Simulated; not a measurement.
# Calculated records

### I(V) of Hf(0001) / 6.0 Å vacuum / Zr(0001)

The cell holds 20 atoms: 10 Hf and 10 Zr. Cell: a = 3.197 Å, b = 3.197 Å, c = 66.436 Å, α = 90.0°, β = 90.0°, γ = 120.0°. It derives from Hf and Zr. Regions: left lead, 10 atoms (10 Hf); right lead, 10 atoms (10 Zr). Vacuum lies along c.

| Item | Value |
| --- | --- |
| method | plane-wave DFT, PBEsol, PAW files; density and current solved under bias between two reservoirs (Landauer), atoms on ideal sites; PAW set soft_1 (and 1 further level or step) |
| program | unnamed code |
| settings of one run | cutoff 420 eV, 7×7×1 k-mesh, Fermi-Dirac occupations, smearing width 0.1 eV, left face Hf(0001), right face Zr(0001), gap 6 A, plane to plane, PAW set soft 1 |
| cost | 2 runs, 29 min in all on 4 threads of Arm Neoverse V1, shared host (the runs of this entry) |
| notes | The program’s warnings: xc potential rough in thin density. The conductance at 0 V is 1.3 times I/V at 0.5 V: the 0 V transmission averaged over the window of ±0.25 eV, 0.071, gives about that, though the curve under bias need not be the same point by point. Spin-orbit coupling is left out, which matters for Hf. |
| conductance at 0 V | 7.5e13 S/m² |
| current density at -1 V | -4.20e13 A/m² |
| current density at -0.5 V | -1.14e13 A/m² |
| current density at 0.5 V | 2.96e13 A/m² |
| current density at 1 V | 6.33e13 A/m² |
| voltage drop at 1 V | 0.901 V |

The junction passes 6.3e13 A/m² at 1 V and has a conductance of 7.5e13 S/m² at 0 V. With 0.086 G0 per surface cell the junction lies between tunnelling and contact.

[Hosts, paths, dates, database ids (printed as entryN), source tags and the programs' standing remarks are cut or masked in the printed files.]
